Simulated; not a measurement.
# V_N-V_Al in AlN (F-43m), charge +1, part 2 of 3

Wanted: the geometry of V_N-V_Al at charge +1 in AlN (F-43m), and the states that it brings. We take a cell of 54 host atoms with 1 N and 1 Al taken out.

Plane-wave PAW DFT, r2SCAN, HSE06 and PBE0; relaxation and single points of a defect supercell at fixed charge in a uniform background.

So far: Starting point; Relaxing the atoms, r2SCAN.

## (3) Geometry, HSE06

Level of this step: plane-wave PAW DFT, HSE06; relaxation of all atoms of a supercell at fixed charge in a uniform background; PAW set soft_1.

A change of functional changes the forces, most of all where a carrier localises, so the structure is relaxed again under HSE06.

File qp1_M1.hrelax/input.yaml:

```yaml
crystal:
  checkpoint: "../qp1_M1.relax.run"
  host: checkpoint
total_charge: 1
basis:
  ecutwfc: 420
  xc_grid: 2
hamiltonian:
  xc: hse06
  pseudopotentials: { kind: paw, paw: { folder: soft_1 } }
kpoints:
  mp_grid: { grid: [1, 1, 1], shift: [0.25, 0.25, 0.25] }
magnetization:
  spin_polarized: true
  initial_magnetization: 1
  spin_locking: { lock_magnetization: hard }
scf:
  occupations: { method: fixed }
  max_iter: 100
output:
  forces: true
  charged_corrections:
    epsilon: 4.64
    static_epsilon: 8.51
    defect_position: [0.375, 0.375, 0.541667]
relax:
  f_tol: 0.03
  max_steps: 40
  escape_saddle: false
checkpoint:
  write: "../qp1_M1.hrelax.run"
  compress: false
  write_wavefunctions: true
  write_every: 100000
```

Launch:

```bash
$ dft run input.yaml --threads 8 --pin off --max-ram 18841MiB --backend cpu --events-out ev --progress --plain --runs-dir out
```

Numbers of over 12 decimals in the logs are rounded to 6 here.

Output:

```text
[...]
Warning: kpoints.mp_grid.shift: disabling space-group detection — at a shift other than 0 and half a step a hybrid functional's run that is held to the crystal's symmetry can end above its lowest state, and by default nothing tells of it, so the full k-mesh [...]
crystal.checkpoint: the structure is that of <dir>, a `relax` run, at its step 5: its result, under r2scan at a charge of 1 e; 52 atoms read, 3 with a starting moment; this deck's functional is hse06; [...]
exact exchange: scf.exx.singularity resolves to wigner_seitz, which cuts the screened interaction at the faces of the exchange supercell's Wigner-Seitz cell, so that each pair interacts once, at the shortest of its separations (the periodic images that this [...]
[...]
davidson cushion auto → on  (no smearing: the cushion is to keep the highest requested band from converging to the state above it; pin scf.eigensolver.cushion to override)
Crystal: 52 atoms, lattice volume = 563.102 Å³
Basis set: ecut = 420 eV, 10969 PW (Γ), exchange–correlation on 128×128×128 points (8 copies of the dense FFT grid, shifted against one another)
Bands: 156, of which v1, the nominal top of the filled ones, is band 104 counted from 1 (103 counted from 0)
Symmetry: 1 space group operations
k-points: 1
[...]
Starting moments: Σ|m| = 1 μB on 3 of 52 sites
[...]
SCF iter  22: F=-24027.543325 eV  HF=-24027.543325 eV  |F-HF|=1.24e-8  |Δ(HF+E_count)|=   3.23e-8  Δρ=1.64e-6 (↑1.04e-6 ↓1.64e-6)  dr2=2.26e-8  dr2_m=6.93e-9  M=1.000 μB ∫|m|=2.838 μB  ethr=5.86e-11  ⟨swp⟩=4.0  Hψ=828  notcnv=0
SCF 1 converged in 22 iterations: F = -24027.543325 eV  dr2 = 2.26e-8
[...]
Starting moments: Σ|m| = 1 μB on 3 of 52 sites; this step starts from the density that it was given
[...]
Exchange kernel: α = 0.2500, screened, ω = 0.2079 Å⁻¹, Wigner–Seitz truncation, v(0) = 812.2802 eV·Å³, q-mesh 1×1×1, nearest image of the exchange supercell L = 9.27 Å, pair-density grid 40×40×40, without the augmentation charges, whose exchange is taken in [...]
Frozen-core exchange: fock
[...]
SCF iter   7: F=-24039.088337 eV  HF=-24039.088357 eV  |F-HF|=2.01e-5  |Δ(HF+E_count)|=   4.12e-5  Δρ=5.94e-5 (↑5.94e-5 ↓2.93e-5)  dr2=2.80e-5  dr2_m=6.90e-6  M=1.000 μB ∫|m|=3.190 μB  ethr=8.61e-8  ⟨swp⟩=4.0  Hψ=790  notcnv=0
SCF 2 stopped early in 7 iterations: F = -24039.088337 eV  dr2 = 2.80e-5
  Residual-converged pass: ⟨swp⟩=3.0  Hψ=790  notcnv=0  max |occ|·‖R‖ = 5.6e-6 eV (tolerance 6.7e-6 eV)  dr2=2.81e-5  dr2_m=6.93e-6  dr2_onsite=2.12e-6  max |Δocc| = 0.0e0
hybrid outer 1: dexx = +1.291e-1 eV, tail = 1.03e-4 eV
SCF iter   1: F=—  HF=-24039.087801 eV  |F-HF|=—  |Δ(HF+E_count)|=         —  Δρ=2.20e-5 (↑2.20e-5 ↓2.16e-5)  dr2=7.42e-6  dr2_m=1.44e-6  M=1.000 μB ∫|m|=3.191 μB  β_m=0.30  ethr=2.50e-7  ⟨swp⟩=3.0  Hψ=702  notcnv=0
[...]
SCF iter   6: F=-24039.087803 eV  HF=-24039.087803 eV  |F-HF|=7.28e-8  |Δ(HF+E_count)|=   2.05e-8  Δρ=1.95e-6 (↑1.45e-6 ↓1.95e-6)  dr2=9.05e-8  dr2_m=3.92e-9  M=1.000 μB ∫|m|=3.192 μB  ethr=7.55e-11  ⟨swp⟩=5.5  Hψ=919  notcnv=0  defer=1
SCF 3 converged in 6 iterations: F = -24039.087803 eV  dr2 = 9.05e-8
[...]
hybrid outer 2: dexx = +2.832e-6 eV, tail = 1.96e-7 eV, Δε = 2.66e-3 eV (about 1.58e-4 eV left of the loop's levels), ΔF = 1.63e-3 eV/Å (tail 7.10e-4)
WARN: the filled states extend beyond the cell (their overlap across the Brillouin zone is 0.210, against 0 in a metal and nearly 1 for localised states). With one k-point a hybrid's gap, moments and forces can then be wrong. [...]
this state was not tested for a lower state beside it, because the functional holds exact exchange (a hybrid, or Hartree-Fock), whose exchange loop this test does not read (fock_operator); [...]
relax step   1: F+E_penalty+E_count = -24039.08780283 eV  Δ(F+E_penalty+E_count) = +0.000e0 eV  max|allowed force component| = 7.376e-2 eV/Å  Δτ_max = 0.0000 Å  (35 SCF iters, accepted)
[...]
relax step   2: F+E_penalty+E_count = -24039.08929212 eV  Δ(F+E_penalty+E_count) = -1.489e-3 eV  max|allowed force component| = 3.894e-2 eV/Å  Δτ_max = 0.0071 Å  (9 SCF iters, accepted)
[...]
relax step   3: F+E_penalty+E_count = -24039.08969427 eV  Δ(F+E_penalty+E_count) = -4.021e-4 eV  max|allowed force component| = 8.741e-3 eV/Å  Δτ_max = 0.0053 Å  (10 SCF iters, accepted)
hybrid SCF converged: 2 outer / 10 inner (+0 warm-up), last move |dexx| = 2.46e-8 eV, tail = 1.28e-7 eV
Magnetization: 1.0000 μB (104.0000 up, 103.0000 down)
Absolute magnetization: 3.1982 μB (∫|ρ↑−ρ↓|, with the PAW one-centre terms)
[...]
Per-site moments (μB) at R_I (Å): [(3.054862439220547e-5, 0.778860), (-0.00264736, 0.773213), (-0.002459, 0.773213), [... 49 left out ...]
Free energy (F): -24039.089694 eV
[...]
Internal energy: -24039.089694 eV  (E = F + TS)
E sigma→0 (E₀):  -24039.089694 eV
Fermi energy:    6.701635 (↑ 5.688805, ↓ 6.701635) eV
[...]
--- Forces (eV/Å), atoms counted from 1 ---
  atom   1  Al     0.00050942     0.00028043     0.00169002
  atom   2  N      0.00258297    -0.00135811    -0.00368805
  [... 7 atoms left out ...]
  atom  10  N      0.00141454    -0.00056584    -0.00112773
  [... 1 atom left out ...]
  atom  12  N      0.00351946    -0.00074092    -0.00282083
  [... 9 atoms left out ...]
  atom  22  N     -0.00480119    -0.00256076    -0.00042945
  [... 1 atom left out ...]
  atom  24  N      0.00028857     0.00162366    -0.00153186
  [... 2 atoms left out ...]
  atom  27  Al     0.00307484     0.00466073    -0.00114431
  atom  28  N      0.00150741     0.00102310    -0.00193901
  [... 2 atoms left out ...]
  atom  31  Al    -0.00088510    -0.00018276    -0.00088174
  [... 6 atoms left out ...]
  atom  38  N     -0.00530583     0.00350123     0.00213786
  [... 4 atoms left out ...]
  atom  43  Al     0.00211373    -0.00059875    -0.00406186
  atom  44  N      0.00147502     0.00373514     0.00038394
  [... 8 atoms left out ...]
  max |Σ_I F_I| component: 1.68e-4 eV/Å
--- Charged-cell corrections in eV (Makov–Payne, q = +1.000 e, ε = 8.510) ---
[...]
E_corr1          = +0.295917  (monopole, q²α_M/2εL)
[...]
--- Band table (eV) ---
[...]
guard bands above this table: 15 of the run's 156 bands. The solve was not asked for them (output.publish_guard_bands: true or output.eigenvalues: true publishes all)
--- Relaxed structure (3 steps of the walk, 3 accepted, 0 SCFs on fresh bases) ---
  F+E_penalty+E_count = -24039.08969427 eV   max|allowed force component| = 8.741e-3 eV/Å
  atoms:
    - { symbol: Al, position: [-0.000737, 0.000119, 9.270376137083907e-6], spin: 0.0 }
    - { symbol: N, position: [0.082218, 0.083068, 0.085400], spin: 0.0 }
    [... 7 atoms left out ...]
    - { symbol: N, position: [0.083223, 0.417091, 0.417667], spin: 0.0 }
    [... 1 atom left out ...]
    - { symbol: N, position: [0.058784, 0.425300, 0.758464], spin: 0.306452 }
    [... 9 atoms left out ...]
    - { symbol: N, position: [0.416203, 0.084099, 0.417709], spin: 0.0 }
    [... 1 atom left out ...]
    - { symbol: N, position: [0.424688, 0.058954, 0.758707], spin: 0.322581 }
    [... 2 atoms left out ...]
    - { symbol: Al, position: [0.325554, 0.326449, 0.327205], spin: 0.0 }
    - { symbol: N, position: [0.426556, 0.427343, 0.760886], spin: 0.370968 }
    [... 2 atoms left out ...]
    - { symbol: Al, position: [0.326044, 0.686951, 0.326572], spin: 0.0 }
    [... 6 atoms left out ...]
    - { symbol: N, position: [0.748436, 0.084300, 0.417204], spin: 0.0 }
    [... 4 atoms left out ...]
    - { symbol: Al, position: [0.686280, 0.326919, 0.326413], spin: 0.0 }
    - { symbol: N, position: [0.748340, 0.417178, 0.417430], spin: 0.0 }
    [... 8 atoms left out ...]
```

Elapsed: 2.7 min, on 8 threads of Arm Neoverse V2, shared host; peak memory 2 GiB.

The steps of the relaxation:

```csv
step,energy less that of the first step (eV),largest force component (eV/Å)
1,0.0000,0.0738
2,-0.0015,0.0389
3,-0.0019,0.0087
```

The atoms that moved most (Å):

```csv
atom,dx,dy,dz,length
N24,0.007,-0.007,0.007,0.012
Al27,-0.004,-0.003,-0.003,0.006
Al33,0.003,-0.002,0.003,0.005
```

The largest force component ends at 0.0087 eV/Å, within the tolerance of 0.03 eV/Å. The energy fell by 0.00 eV.

Neighbours of the ideal centre at the end:

```csv
atom,distance (Å)
Al43,2.520
Al31,2.524
Al27,2.525
N24,2.554
N12,2.555
N28,2.604
N38,3.219
N22,3.220
N44,3.221
N10,3.224
N32,3.224
N16,3.227
Al39,3.228
Al17,3.234
Al23,3.234
Al11,3.236
```

## (4) Single point

The relaxed structure is kept and the sampling changed to a 2×2×2 shifted mesh. This run also reports how far each state near the gap is spread, and the spin density at the nuclei.

The sampling is now a 2×2×2 shifted mesh.

File qp1_M1.hyb/input.yaml:

```yaml
crystal:
  checkpoint: "../qp1_M1.hrelax.run"
  host: checkpoint
total_charge: 1
basis:
  ecutwfc: 420
  xc_grid: 2
hamiltonian:
  xc: hse06
  pseudopotentials: { kind: paw, paw: { folder: soft_1 } }
kpoints:
  mp_grid: { grid: [2, 2, 2], shift: [0.5, 0.5, 0.5] }
magnetization:
  spin_polarized: true
  initial_magnetization: 1
  spin_locking: { lock_magnetization: hard }
scf:
  occupations: { method: fixed }
  max_iter: 100
output:
  forces: true
  charged_corrections:
    epsilon: 4.64
    static_epsilon: 8.51
    defect_position: [0.375, 0.375, 0.541667]
  eigenvalues: true
  eigenstates: { localisation: true }
  populations: true
  efg: {}
  write_density: true
  write_potential: true
  volumetric_format: npy
checkpoint:
  read: "../qp1_M1.hrelax.run"
  write: "../qp1_M1.hyb.run"
  compress: false
  write_wavefunctions: false
  write_every: 100000
```

Output:

```text
[...]
Warning: checkpoint.read: spin seed differs: saved <digest>, current <digest>; [...]
[...]
Crystal: 52 atoms, lattice volume = 563.102 Å³
Basis set: ecut = 420 eV, 10969 PW (Γ), exchange–correlation on 128×128×128 points (8 copies of the dense FFT grid, shifted against one another)
Bands: 156, of which v1, the nominal top of the filled ones, is band 104 counted from 1 (103 counted from 0)
Symmetry: 1 space group operations
[...]
k-points: 4 of 8 (time reversal used)
[...]
Stability of the state it starts from, as read at its close in the collinear treatment: not read, because the functional holds exact exchange (a hybrid, or Hartree-Fock), whose exchange loop this test does not read (fock_operator); its run was given moments
[...]
Frozen-core exchange: fock
[...]
E_corr1          = +0.542727  (monopole, q²α_M/2εL)
  F Makov-Payne    = n/a  (the rows are of the electrons' constant alone; dft place-levels tells what screens the charge)
[...]
--- Band table (eV; the first three rows and the last of 8) ---
[...]
[... further k-points left out ...]
--- Löwdin populations: 52 sites ---
  site symbol       q [e]    m [muB]
     0     Al      1.8903    -0.0001
     1      N      6.0265    -0.0022
  [... 7 atoms left out ...]
     9      N      6.0206    -0.0185
  [... 1 atom left out ...]
    11      N      5.8469     0.5657
  [... 9 atoms left out ...]
    21      N      6.0206    -0.0185
  [... 1 atom left out ...]
    23      N      5.8377     0.5869
  [... 2 atoms left out ...]
    26     Al      1.9578    -0.2077
    27      N      5.7893     0.6975
  [... 2 atoms left out ...]
    30     Al      1.9636    -0.2166
  [... 6 atoms left out ...]
    37      N      6.0206    -0.0187
  [... 4 atoms left out ...]
    42     Al      1.9632    -0.2156
    43      N      6.0212    -0.0191
  [... 8 atoms left out ...]
  spilling = 0.008074 (of n_electrons = 207.000000)
[key lines of the parts left out:]
Magnetization: 1.0000 μB (104.0000 up, 103.0000 down)
Free energy (F): -24040.695212 eV
Fermi energy:    7.408400 (↑ 5.752735, ↓ 7.408400) eV
```

Run time: 5.5 min. Hardware: 8 threads; peak memory 7.8 GiB.

Under HSE06 at a 2×2×2 shifted mesh the largest force component on this structure is 0.18 eV/Å, so it isn't at rest in these settings.

From eigenstates.tsv, first k-point; energies on the run's zero. The participation number counts the atoms that a state is spread over, of 52; bands count from 0.

```csv
spin,band,energy (eV),occupation,participation,largest share on,share
down,97,5.197,1.00,32.0,N28,0.07
down,98,5.306,1.00,21.9,N52,0.09
down,99,5.420,1.00,27.2,N50,0.07
down,100,5.456,1.00,22.6,N46,0.08
down,101,6.370,1.00,8.5,N12,0.21
down,102,6.719,1.00,11.0,Al31,0.15
down,103,8.266,0.00,3.1,N28,0.54
down,104,8.307,0.00,3.7,N24,0.41
down,105,10.972,0.00,15.5,Al27,0.16
down,106,11.296,0.00,21.6,Al31,0.11
down,107,11.362,0.00,42.7,Al9,0.04
up,98,5.151,1.00,32.6,N48,0.04
up,99,5.169,1.00,27.5,N2,0.06
up,100,5.346,1.00,14.7,N28,0.19
up,101,5.360,1.00,26.0,N20,0.07
up,102,5.431,1.00,26.0,N28,0.07
up,103,5.738,1.00,6.3,N12,0.27
up,104,8.604,0.00,7.7,Al31,0.20
up,105,11.306,0.00,30.4,Al27,0.09
up,106,11.353,0.00,42.9,Al31,0.04
up,107,11.438,0.00,42.3,Al3,0.04
up,108,11.720,0.00,39.0,Al27,0.08
```

Under HSE06 at the first k-point of a 2×2×2 shifted mesh, the highest filled state is spin down, spread over 11 of 52 atoms, and the lowest empty one, 1.55 eV above it, is spin down, spread over 3 of 52 atoms.

Valence electrons by atom (Löwdin), nearest atoms first, with the excess over far atoms of the same element, which can also hold differences between inequivalent host sites (the log counts sites from 0):

```csv
atom,distance from the centre (Å),electrons,excess
Al43,2.52,1.963,0.073
Al31,2.52,1.964,0.073
Al27,2.53,1.958,0.067
N24,2.55,5.838,-0.185
N12,2.55,5.847,-0.176
N28,2.60,5.789,-0.233
N38,3.22,6.021,-0.002
N22,3.22,6.021,-0.002
```

The largest moments in the atoms' spheres: N28 0.47, N24 0.39, N12 0.38, N34 0.05, N46 0.05, N52 0.04 μB.

Spin density in the ac plane at fractional y = 0.375, through the centre, with atoms of Al and N within 0.45 Å of it.

Ten even steps from '_' (-0.08 e/Å³) to '@' (0.49 e/Å³), each cell a mean:
```
....................................................
....................................................
....................................................
::................::..::::::......................::
::::====::......::--**----::......................::
::::**@@==........--##@@--::..........::..::........
....--**==::........--**==..........................
......::::::..........::::..........................
....................................................
....................................................
....................................................
..................______............................
................____________........................
................________________....................
................________________....................
..................______________....................
....................____________....................
........................________....................
....................................................
....................................................
......................................__............
....................................................
....................................................
....................................................
```
Columns run along a (9.3 Å), rows up along c (9.3 Å). Atoms in or near the plane, at fractional coordinates: Al at (0.00, 0.00), N at (0.08, 0.09), Al at (0.00, 0.33), N at (0.08, 0.42), Al at (0.00, 0.67), N at (0.06, 0.76), Al at (0.33, 0.00), N at (0.42, 0.09), Al at (0.33, 0.33), N at (0.43, 0.76), Al at (0.67, 0.00), N at (0.75, 0.08), Al at (0.69, 0.33), N at (0.75, 0.42) and more.

Valence density in the ac plane at fractional y = 0.375, through the centre, with atoms of Al and N within 0.45 Å of it. It is the smooth field of the valence electrons, not physical close to the nuclei.

Ten even steps from '0' (0.0 e/Å³) to '9' (3.1 e/Å³), each cell a mean:
```
00000000000000000000000000
00000000000000000000000000
21100000012100000111000001
34310000024420000133200001
48730000015862000258621001
37851000003784100148952001
13541000001244200025763100
01211000000011100001232100
00000000000000000000011000
00000000000000000000000000
11100000000000000111000000
24310000000000000134200001
26852000000000000258621001
26984100000000000148952000
13675210000000000125753100
01232200000000000002332100
00011100000000000000111000
00000000000000000000000000
11100000111100000111000000
24310000134310000234210001
36852000147741000258621001
26994100137973100148952000
13675200013664100025752100
01222100001222100001222100
```
Columns run along a (9.3 Å), rows up along c (9.3 Å). Atoms in or near the plane, at fractional coordinates: Al at (0.00, 0.00), N at (0.08, 0.09), Al at (0.00, 0.33), N at (0.08, 0.42), Al at (0.00, 0.67), N at (0.06, 0.76), Al at (0.33, 0.00), N at (0.42, 0.09), Al at (0.33, 0.33), N at (0.43, 0.76), Al at (0.67, 0.00), N at (0.75, 0.08), Al at (0.69, 0.33), N at (0.75, 0.42) and more.

[end of part 2 of 3]

[Logs are printed without paths, hosts, clocks, repeated set-up lines and the standing remarks that a program may print on its own settings, such as how far it seeks lower states.]

[Hosts, paths, dates, database ids (printed as entryN), source tags and the programs' standing remarks are cut or masked in the printed files.]

[A defect's name tells the site on which it was built; relaxed atoms can leave that site.]

[For some hosts the program warned that the k-mesh of the response run may be too coarse for force constants and the static dielectric constant; such warnings are not shown here.]
